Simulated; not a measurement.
## OH on Li(100): change of the work function

Wanted: Δφ(θ) for OH/Li(100), starting from the hollow site.

Main program and level: unnamed code; plane-wave DFT, PBE, built-in PAW, in the first sound run; inputs show where later runs differ.

## (1) Set-up

The cell holds 5 atoms: 5 Li. Its edges and angles: a = 3.490 Å, b = 3.490 Å, c = 24.980 Å, α = 90.0°, β = 90.0°, γ = 90.0°. Vacuum lies along c.

## (2) The clean slab

The bare slab comes first, as the zero from which every change is counted. The two lowest layers are held at bulk places and the upper ones relax. The dipole correction removes the false field that a one-sided slab makes across the periodic vacuum, so each face gets a flat vacuum level of its own.

Input file input.yaml:

```yaml
crystal:
  lattice:
    - [3.49, 0.0, 0.0]
    - [0.0, 3.49, 0.0]
    - [0.0, 0.0, 24.98]
  atoms:
    - { symbol: Li, position: [0.0, 0.0, 0.3602882306] }
    - { symbol: Li, position: [0.5, 0.5, 0.4301441153] }
    - { symbol: Li, position: [0.0, 0.0, 0.5] }
    - { symbol: Li, position: [0.5, 0.5, 0.5698558847] }
    - { symbol: Li, position: [0.0, 0.0, 0.6397117694] }
kpoints:
  mp_grid: { grid: [9, 9, 1] }
hamiltonian:
  xc: pbe
scf:
  occupations: { method: fermi_dirac, width: 0.1 }
  convergence: { dr2_threshold: 1.0e-08 }
efield:
  axis: 3
  dipole_correction: true
  ramp_position: 0.97
  ramp_width: 0.06
relax:
  f_tol: 0.02
  max_steps: 60
  constraints: [{ sites: [0, 1] }]
output:
  write_potential: true
  write_density: true
  volumetric_format: npy
```

The run is started by

```
dft run input.yaml --threads 4 --pin off --max-ram 6144MiB --backend cpu --events-out ev --progress --plain --runs-dir out
```

Numbers of over 12 decimals in the logs are rounded to 6 here.

What it wrote:

```text
Engine: dft, aarch64-unknown-linux-gnu
Pseudopotentials: kind: paw
Pseudopotential: Li, paw, valence charge 3, recommended cutoff 420 eV (normal), Li.paw
Functional definition: PBE
  parameter kappa = 0.804
  parameter beta = 0.066725
  exchange = pbe_x(kappa = kappa, mu = beta*pi^2/3)
  correlation = pbe_c(beta = beta)
Crystal: 5 atoms, lattice volume = 304.259 Å³
Basis set: ecut = 420 eV, 5903 PW (Γ), exchange–correlation on 48×48×360 points (8 copies of the dense FFT grid, shifted against one another)
Bands: 13, of which v1, the nominal top of the filled ones, is band 8 counted from 1 (7 counted from 0)
Symmetry: 8 space group operations
k-points: 15 of 81
Non-local potential: Li, projectors of the file, l = 0: 3, l = 1: 2, l = 2: 1
PAW form: soft (Blöchl's): semilocal exchange-correlation on the pseudo side does not see the compensation charge
PAW one-centre angular grid: Li, 110 points (default); XC on 64 Gauss nodes
Initial density: superposition of atomic densities (neutral atoms: chi_scale 0, normalization atom), corrected by the library's trained network
Initial wavefunctions: pseudopotential atomic-orbital guess
Functional: x = pbe(κ = 0.804, μ = 0.219515), c = pbe(β = 0.066725)
SCF iter   1: F=—  HF=-1022.764617 eV  |F-HF|=—  |Δ(HF+E_count)|=         —  Δρ=4.85e-4  dr2=4.14e-3  ethr=1.77e-3  p=0.000 e·Å  D=8.57e-15 V/Å  ΔV_dip=-0.00 eV  dr2_dipole=6.47e-11  V_vac-E_F(+/−)=2.88/2.88 eV  ⟨swp⟩=7.4  Hψ=1396  notcnv=0
efield: sawtooth ramp at fractional position 0.9700 (set: `efield.ramp_position`, or a place that a band, a saddle search or an elastic batch's reference lends), width 0.0600; the density the first Hamiltonian is built on has a dipole p = 0.000 e·Å; the dipole correction subtracts the counter field D = 8.57e-15 V/Å, which shifts the + side's vacuum level by -0.00 eV against the − side's; the planar-averaged density in the ramp window peaks in size at 7.9e-6 e/Å³
preconditioner: auto → LDOS  [metal: Δε(μ)=0.122 eV  Ē_g=3.366 eV  σ=0.100 eV  W_gap=0.29  n_scr=12 (ndim 8)  ℏωp=4.8 eV  f_vac=0.528  D(μ)=2.30/eV (n_scr^D=8)  β→1.0]
SCF iter   2: F=—  HF=-1022.763820 eV  |F-HF|=—  |Δ(HF+E_count)|=   7.98e-4  Δρ=1.56e-4  dr2=1.49e-4  ethr=2.76e-5  p=0.000 e·Å  D=2.35e-6 V/Å  ΔV_dip=-0.00 eV  dr2_dipole=6.25e-10  V_vac-E_F(+/−)=2.96/2.96 eV  ⟨swp⟩=1.4  Hψ=333  notcnv=0
SCF iter   3: F=—  HF=-1022.763926 eV  |F-HF|=—  |Δ(HF+E_count)|=   1.06e-4  Δρ=3.93e-5  dr2=6.28e-6  ethr=9.93e-7  p=0.000 e·Å  D=3.03e-6 V/Å  ΔV_dip=-0.00 eV  dr2_dipole=5.12e-10  V_vac-E_F(+/−)=2.96/2.96 eV  ⟨swp⟩=2.0  Hψ=247  notcnv=0
SCF iter   4: F=—  HF=-1022.763880 eV  |F-HF|=—  |Δ(HF+E_count)|=   4.55e-5  Δρ=1.20e-5  dr2=8.05e-7  ethr=4.19e-8  p=0.000 e·Å  D=6.61e-7 V/Å  ΔV_dip=-0.00 eV  dr2_dipole=9.29e-13  V_vac-E_F(+/−)=2.96/2.96 eV  ⟨swp⟩=2.0  Hψ=240  notcnv=0
SCF iter   5: F=—  HF=-1022.763881 eV  |F-HF|=—  |Δ(HF+E_count)|=   9.77e-7  Δρ=2.33e-6  dr2=3.30e-8  ethr=5.37e-9  p=0.000 e·Å  D=2.49e-7 V/Å  ΔV_dip=-0.00 eV  dr2_dipole=6.47e-13  V_vac-E_F(+/−)=2.96/2.96 eV  ⟨swp⟩=1.7  Hψ=227  notcnv=0
SCF iter   6: F=-1022.763881 eV  HF=-1022.763881 eV  |F-HF|=1.07e-10  |Δ(HF+E_count)|=   5.61e-8  Δρ=2.42e-7  dr2=7.12e-10  ethr=6.67e-11  p=0.000 e·Å  D=9.75e-8 V/Å  ΔV_dip=-0.00 eV  dr2_dipole=3.15e-13  V_vac-E_F(+/−)=2.96/2.96 eV  ⟨swp⟩=7.1  Hψ=876  notcnv=0
SCF 1 converged in 6 iterations: F = -1022.763881 eV  dr2 = 7.12e-10
  greatest PAW one-centre occupation: 1.000 electrons in one spin orbital (limit 2), on the Li atom at site 0 (counted from 0), in its partial waves of l = 0
relax step   1: F+E_penalty+E_count = -1022.76388149 eV  Δ(F+E_penalty+E_count) = +0.000e0 eV  max|allowed force component| = 8.982e-2 eV/Å  Δτ_max = 0.0000 Å  (6 SCF iters, accepted)
Initial density: handed on by an earlier stage of this run
Initial wavefunctions: those handed on with the density
iter 1 solved again at ethr=1.38e-3 eV; its pass at ethr=3.10e-3 eV (dr2=2.07e-1 eV) is discarded
SCF iter   1: F=—  HF=-1022.787714 eV  |F-HF|=—  |Δ(HF+E_count)|=         —  Δρ=1.58e-3  dr2=2.10e-1  ethr=1.38e-3  p=-0.000 e·Å  D=-7.87e-8 V/Å  ΔV_dip=0.00 eV  dr2_dipole=4.27e-2  V_vac-E_F(+/−)=2.99/2.99 eV  ⟨swp⟩=1.0  Hψ=1072  notcnv=0
efield: sawtooth ramp at fractional position 0.9700 (set: `efield.ramp_position`, or a place that a band, a saddle search or an elastic batch's reference lends), width 0.0600; the density the first Hamiltonian is built on has a dipole p = -0.000 e·Å; the dipole correction subtracts the counter field D = -7.87e-8 V/Å, which shifts the + side's vacuum level by +0.00 eV against the − side's; the planar-averaged density in the ramp window peaks in size at 1.2e-6 e/Å³
preconditioner: auto → LDOS  [metal: Δε(μ)=0.051 eV  Ē_g=3.403 eV  σ=0.100 eV  W_gap=0.13  n_scr=12 (ndim 8)  ℏωp=4.8 eV  f_vac=0.538  D(μ)=2.12/eV (n_scr^D=8)  β→1.0]
SCF iter   2: F=—  HF=-1022.772866 eV  |F-HF|=—  |Δ(HF+E_count)|=   1.48e-2  Δρ=5.50e-4  dr2=1.63e-2  ethr=1.38e-3  p=0.007 e·Å  D=4.10e-3 V/Å  ΔV_dip=-0.10 eV  dr2_dipole=6.07e-3  V_vac-E_F(+/−)=2.85/2.95 eV  ⟨swp⟩=1.7  Hψ=217  notcnv=0
SCF iter   3: F=—  HF=-1022.772645 eV  |F-HF|=—  |Δ(HF+E_count)|=   2.21e-4  Δρ=1.15e-4  dr2=2.11e-4  ethr=1.09e-4  p=0.003 e·Å  D=1.69e-3 V/Å  ΔV_dip=-0.04 eV  dr2_dipole=8.09e-6  V_vac-E_F(+/−)=2.91/2.95 eV  ⟨swp⟩=1.5  Hψ=217  notcnv=0
SCF iter   4: F=—  HF=-1022.772670 eV  |F-HF|=—  |Δ(HF+E_count)|=   2.41e-5  Δρ=2.47e-5  dr2=1.95e-5  ethr=1.40e-6  p=0.002 e·Å  D=9.41e-4 V/Å  ΔV_dip=-0.02 eV  dr2_dipole=1.13e-5  V_vac-E_F(+/−)=2.93/2.95 eV  ⟨swp⟩=1.4  Hψ=211  notcnv=0
SCF iter   5: F=—  HF=-1022.772611 eV  |F-HF|=—  |Δ(HF+E_count)|=   5.84e-5  Δρ=6.81e-6  dr2=1.28e-6  ethr=1.30e-7  p=0.001 e·Å  D=5.32e-4 V/Å  ΔV_dip=-0.01 eV  dr2_dipole=2.89e-8  V_vac-E_F(+/−)=2.94/2.95 eV  ⟨swp⟩=1.7  Hψ=216  notcnv=0
SCF iter   6: F=—  HF=-1022.772617 eV  |F-HF|=—  |Δ(HF+E_count)|=   5.86e-6  Δρ=2.15e-6  dr2=4.38e-8  ethr=8.50e-9  p=0.001 e·Å  D=3.61e-4 V/Å  ΔV_dip=-0.01 eV  dr2_dipole=4.77e-13  V_vac-E_F(+/−)=2.94/2.95 eV  ⟨swp⟩=1.9  Hψ=226  notcnv=0
SCF iter   7: F=-1022.772617 eV  HF=-1022.772617 eV  |F-HF|=9.23e-10  |Δ(HF+E_count)|=   2.69e-8  Δρ=4.12e-7  dr2=1.67e-9  ethr=6.67e-11  p=0.001 e·Å  D=3.34e-4 V/Å  ΔV_dip=-0.01 eV  dr2_dipole=3.11e-10  V_vac-E_F(+/−)=2.94/2.95 eV  ⟨swp⟩=7.3  Hψ=878  notcnv=0
SCF 2 converged in 7 iterations: F = -1022.772617 eV  dr2 = 1.67e-9
relax step   2: F+E_penalty+E_count = -1022.77261700 eV  Δ(F+E_penalty+E_count) = -8.736e-3 eV  max|allowed force component| = 2.283e-2 eV/Å  Δτ_max = 0.1485 Å  (7 SCF iters, accepted)
iter 1 solved again at ethr=1.26e-3 eV; its pass at ethr=3.10e-3 eV (dr2=1.89e-1 eV) is discarded
SCF iter   1: F=—  HF=-1022.788658 eV  |F-HF|=—  |Δ(HF+E_count)|=         —  Δρ=1.57e-3  dr2=1.93e-1  ethr=1.26e-3  p=0.001 e·Å  D=3.34e-4 V/Å  ΔV_dip=-0.01 eV  dr2_dipole=3.59e-2  V_vac-E_F(+/−)=2.98/2.99 eV  ⟨swp⟩=1.0  Hψ=1077  notcnv=0
efield: sawtooth ramp at fractional position 0.9700 (set: `efield.ramp_position`, or a place that a band, a saddle search or an elastic batch's reference lends), width 0.0600; the density the first Hamiltonian is built on has a dipole p = 0.001 e·Å; the dipole correction subtracts the counter field D = 3.34e-4 V/Å, which shifts the + side's vacuum level by -0.01 eV against the − side's; the planar-averaged density in the ramp window peaks in size at 5.1e-7 e/Å³
preconditioner: auto → LDOS  [metal: Δε(μ)=0.113 eV  Ē_g=3.432 eV  σ=0.100 eV  W_gap=0.27  n_scr=12 (ndim 8)  ℏωp=4.8 eV  f_vac=0.546  D(μ)=2.04/eV (n_scr^D=8)  β→1.0]
SCF iter   2: F=—  HF=-1022.775438 eV  |F-HF|=—  |Δ(HF+E_count)|=   1.32e-2  Δρ=5.65e-4  dr2=1.85e-2  ethr=1.26e-3  p=0.008 e·Å  D=4.53e-3 V/Å  ΔV_dip=-0.11 eV  dr2_dipole=6.57e-3  V_vac-E_F(+/−)=2.82/2.93 eV  ⟨swp⟩=2.0  Hψ=239  notcnv=0
SCF iter   3: F=—  HF=-1022.775001 eV  |F-HF|=—  |Δ(HF+E_count)|=   4.38e-4  Δρ=1.18e-4  dr2=2.32e-4  ethr=1.24e-4  p=0.003 e·Å  D=1.52e-3 V/Å  ΔV_dip=-0.04 eV  dr2_dipole=8.15e-6  V_vac-E_F(+/−)=2.90/2.94 eV  ⟨swp⟩=1.7  Hψ=228  notcnv=0
SCF iter   4: F=—  HF=-1022.775039 eV  |F-HF|=—  |Δ(HF+E_count)|=   3.81e-5  Δρ=2.40e-5  dr2=1.97e-5  ethr=1.55e-6  p=0.001 e·Å  D=5.72e-4 V/Å  ΔV_dip=-0.01 eV  dr2_dipole=1.14e-5  V_vac-E_F(+/−)=2.92/2.93 eV  ⟨swp⟩=1.5  Hψ=221  notcnv=0
SCF iter   5: F=—  HF=-1022.774986 eV  |F-HF|=—  |Δ(HF+E_count)|=   5.29e-5  Δρ=6.72e-6  dr2=1.45e-6  ethr=1.31e-7  p=0.000 e·Å  D=9.46e-5 V/Å  ΔV_dip=-0.00 eV  dr2_dipole=2.56e-10  V_vac-E_F(+/−)=2.93/2.93 eV  ⟨swp⟩=1.9  Hψ=222  notcnv=0
SCF iter   6: F=—  HF=-1022.774989 eV  |F-HF|=—  |Δ(HF+E_count)|=   3.03e-6  Δρ=2.09e-6  dr2=4.33e-8  ethr=9.65e-9  p=-0.000 e·Å  D=-6.85e-5 V/Å  ΔV_dip=0.00 eV  dr2_dipole=1.25e-9  V_vac-E_F(+/−)=2.93/2.93 eV  ⟨swp⟩=1.8  Hψ=217  notcnv=0
SCF iter   7: F=-1022.774989 eV  HF=-1022.774989 eV  |F-HF|=1.15e-9  |Δ(HF+E_count)|=   2.30e-8  Δρ=3.69e-7  dr2=1.07e-9  ethr=6.67e-11  p=-0.000 e·Å  D=-8.29e-5 V/Å  ΔV_dip=0.00 eV  dr2_dipole=1.32e-10  V_vac-E_F(+/−)=2.94/2.93 eV  ⟨swp⟩=7.3  Hψ=867  notcnv=0
SCF 3 converged in 7 iterations: F = -1022.774989 eV  dr2 = 1.07e-9
relax step   3: F+E_penalty+E_count = -1022.77498886 eV  Δ(F+E_penalty+E_count) = -2.372e-3 eV  max|allowed force component| = 1.445e-2 eV/Å  Δτ_max = 0.1566 Å  (7 SCF iters, accepted)
SCF iter   1: F=—  HF=-1022.775792 eV  |F-HF|=—  |Δ(HF+E_count)|=         —  Δρ=3.05e-4  dr2=8.79e-3  ethr=3.95e-4  p=-0.000 e·Å  D=-8.29e-5 V/Å  ΔV_dip=0.00 eV  dr2_dipole=2.01e-3  V_vac-E_F(+/−)=2.93/2.93 eV  ⟨swp⟩=2.0  Hψ=543  notcnv=0
efield: sawtooth ramp at fractional position 0.9700 (set: `efield.ramp_position`, or a place that a band, a saddle search or an elastic batch's reference lends), width 0.0600; the density the first Hamiltonian is built on has a dipole p = -0.000 e·Å; the dipole correction subtracts the counter field D = -8.29e-5 V/Å, which shifts the + side's vacuum level by +0.00 eV against the − side's; the planar-averaged density in the ramp window peaks in size at 7.2e-7 e/Å³
preconditioner: auto → LDOS  [metal: Δε(μ)=0.102 eV  Ē_g=3.378 eV  σ=0.100 eV  W_gap=0.24  n_scr=12 (ndim 8)  ℏωp=4.8 eV  f_vac=0.540  D(μ)=2.19/eV (n_scr^D=8)  β→1.0]
SCF iter   2: F=—  HF=-1022.775226 eV  |F-HF|=—  |Δ(HF+E_count)|=   5.66e-4  Δρ=9.94e-5  dr2=3.13e-4  ethr=5.86e-5  p=-0.001 e·Å  D=-3.87e-4 V/Å  ΔV_dip=0.01 eV  dr2_dipole=9.34e-5  V_vac-E_F(+/−)=2.95/2.94 eV  ⟨swp⟩=1.0  Hψ=315  notcnv=0
SCF iter   3: F=—  HF=-1022.775237 eV  |F-HF|=—  |Δ(HF+E_count)|=   1.10e-5  Δρ=2.06e-5  dr2=9.80e-6  ethr=2.09e-6  p=-0.000 e·Å  D=-1.42e-4 V/Å  ΔV_dip=0.00 eV  dr2_dipole=1.11e-6  V_vac-E_F(+/−)=2.94/2.94 eV  ⟨swp⟩=1.1  Hψ=196  notcnv=0
SCF iter   4: F=—  HF=-1022.775187 eV  |F-HF|=—  |Δ(HF+E_count)|=   5.03e-5  Δρ=4.29e-6  dr2=4.20e-7  ethr=6.53e-8  p=-0.000 e·Å  D=-2.92e-5 V/Å  ΔV_dip=0.00 eV  dr2_dipole=2.17e-7  V_vac-E_F(+/−)=2.94/2.94 eV  ⟨swp⟩=1.8  Hψ=222  notcnv=0
SCF iter   5: F=—  HF=-1022.775187 eV  |F-HF|=—  |Δ(HF+E_count)|=   9.09e-8  Δρ=1.21e-6  dr2=3.38e-8  ethr=2.80e-9  p=0.000 e·Å  D=1.89e-5 V/Å  ΔV_dip=-0.00 eV  dr2_dipole=1.30e-11  V_vac-E_F(+/−)=2.94/2.94 eV  ⟨swp⟩=1.7  Hψ=211  notcnv=0
SCF iter   6: F=-1022.775187 eV  HF=-1022.775187 eV  |F-HF|=2.79e-10  |Δ(HF+E_count)|=   1.80e-8  Δρ=2.89e-7  dr2=1.26e-9  ethr=6.67e-11  p=0.000 e·Å  D=3.74e-5 V/Å  ΔV_dip=-0.00 eV  dr2_dipole=4.89e-13  V_vac-E_F(+/−)=2.94/2.94 eV  ⟨swp⟩=7.0  Hψ=852  notcnv=0
SCF 4 converged in 6 iterations: F = -1022.775187 eV  dr2 = 1.26e-9
relax step   4: F+E_penalty+E_count = -1022.77518701 eV  Δ(F+E_penalty+E_count) = -1.981e-4 eV  max|allowed force component| = 1.363e-3 eV/Å  Δτ_max = 0.0242 Å  (6 SCF iters, accepted)
NSCF: frozen V_eff on 15 k-points
the band table was solved once a step of the walk had ended and its energy, with any forces and stress, was formed, with the checks that follow a solve (1637 applications of the Hamiltonian). They found nothing against the state; the energy, forces and stress were not computed again (output.eigenvalues in the input reference)
SCF converged after 6 iterations
Free energy (F): -1022.775187 eV
Harris-Foulkes:  -1022.775187 eV  (|F-HF|=2.79e-10)
Internal energy: -1022.698957 eV  (E = F + TS)
E sigma→0 (E₀):  -1022.737072 eV
Entropy (-TS):   -0.076230 eV (-15.246 meV/atom)
Fermi energy:    -1.510455 eV
Dipole field:    D = 0.000038 V/Å  (p = 0.000064 e·Å, saw-weighted, corrected)
Work function:   Φ+ = 2.9356 eV   Φ− = 2.9366 eV
Levels:          The Fermi level and band energies are counted from a zero that moves with the ramp; work functions are not
--- Per-component energies (eV) ---
  E_band       = -497.269544
  E_kinetic    = 104.409889
  E_local      = -3774.530774  (includes V_loc(G=0)·N_el)
  E_nonlocal   = -166.368270
  E_hartree    = 1732.786539
  E_xc         = -49.152090
  E_vxc        = -63.233298  (∫ρ·V_xc dr)
  E_paw        = -104.988235  (= ΣΔE_a)
  E_vpaw       = -63.120026  (= ΣTr[D̂ρ^β])
  E_aug_tail   = 0.000082  (compensation charges beyond the density's cutoff)
  E_efield     = 0.000000  (sawtooth field / dipole correction)
  E_vefield    = 0.000071  (∫n·V_field dr)
  E_ewald      = 1235.143901
  E_smearing   = -0.076230  (= −TS)
  E_closure    = 0.000000  (closes the sum)
  Σ components = -1022.775187   (vs F -1022.775187, Δ=0.00e0)
--- Forces (eV/Å), atoms counted from 1 ---
  atom   1  Li     0.00000000     0.00000000    -0.00327139
  atom   2  Li    -0.00000000     0.00000000     0.00359595
  atom   3  Li     0.00000000     0.00000000    -0.00008080
  atom   4  Li     0.00000000     0.00000000     0.00112279
  atom   5  Li    -0.00000000     0.00000000    -0.00136344
  max |Σ_I F_I| component: 3.10e-6 eV/Å
--- Band table (eV; the first three rows and the last of 15) ---
  k-point 0: bands = [... 4 lower, -47.9658, -4.8208, -4.0306, -2.8147, -1.5134, -0.2722, 1.0872, 1.3114, ... 1 higher]
  k-point 1: bands = [... 4 lower, -47.9661, -4.7071, -3.9150, -2.6979, -1.3922, -0.1505, 1.2069, 1.4521, ... 1 higher]
  k-point 2: bands = [... 4 lower, -47.9669, -4.3649, -3.5692, -2.3551, -1.0560, 0.1153, 1.0995, 1.3871, ... 1 higher]
  k-point 14: bands = [... 4 lower, -47.9676, -1.4273, -1.0080, -0.4574, 0.0571, 0.8794, 1.6121, 1.6510, ... 1 higher]
--- Relaxed structure (4 steps of the walk, 4 accepted, 0 SCFs on fresh bases) ---
  F+E_penalty+E_count = -1022.77518701 eV   max|allowed force component| = 1.363e-3 eV/Å
  atoms:
    - { symbol: Li, position: [0.0, 0.0, 0.360288] }
    - { symbol: Li, position: [0.5, 0.5, 0.4301441153] }
    - { symbol: Li, position: [0, 0.0, 0.494940] }
    - { symbol: Li, position: [0.5, 0.5, 0.559756] }
    - { symbol: Li, position: [0, 0.0, 0.629883] }
```

Run time: 4.4 s. Hardware: 4 threads of Arm Neoverse V1, shared host; peak memory 0.45 GiB; 17 s of CPU time.

Relaxation path:

```tsv
step	energy less that of the first step (eV)	largest force component (eV/Å)
1	0.0000	0.0898
2	-0.0087	0.0228
3	-0.0111	0.0145
4	-0.0113	0.0014
```

Forces are held to the 8 operations that the run works with; a distortion that breaks them can't arise in this run.

The atoms that moved most (Å):

```tsv
atom	dx	dy	dz	length
Li4	0.000	0.000	-0.252	0.252
Li5	0.000	0.000	-0.246	0.246
Li3	0.000	0.000	-0.126	0.126
```

This step gave:

| Property | Result |
| --- | --- |
| energy at zero smearing | -1022.7371 eV |
| work function, upper face | 2.936 eV |
| dipole along the normal | 6.41e-5 e·Å |

Running mean over 1.745 Å of the planar mean; the ramp of the sawtooth is left out. Electron's electrostatic potential energy less the Fermi level against z:

z (Å), electron's electrostatic potential energy less the Fermi level (eV) and a bar from the least value:
```
        4       2.94 ##############################
        5       2.93 ##############################
        6       2.88 ##############################
        7       2.57 ###########################
        8       1.00 ###############
        9      -0.78 #
       10      -0.69 ##
       11      -0.74 #
       12      -0.79 #
       13      -0.88 
       14      -0.66 ##
       15      -0.72 #
       16      -0.61 ##
       17       1.67 ####################
       18       2.71 ############################
       19       2.90 ##############################
       20       2.93 ##############################
       21       2.93 ##############################
```

The relaxation took 4 steps and lowered the energy by 0.011 eV; the largest force on the free atoms ends at 0.0014 eV/Å.

The work function of the upper face is 2.94 eV.

[end of part 1 of 5]

[Logs are printed without paths, hosts, clocks, repeated set-up lines and the standing remarks that a program may print on its own settings, such as how far it seeks lower states.]

[Hosts, paths, dates, database ids (printed as entryN), source tags and the programs' standing remarks are cut or masked in the printed files.]

[Maps of the electrostatic potential energy from the program leave out the sawtooth potential of an applied field or a dipole correction, so their vacuum need not be flat; planar profiles and work functions include it.]
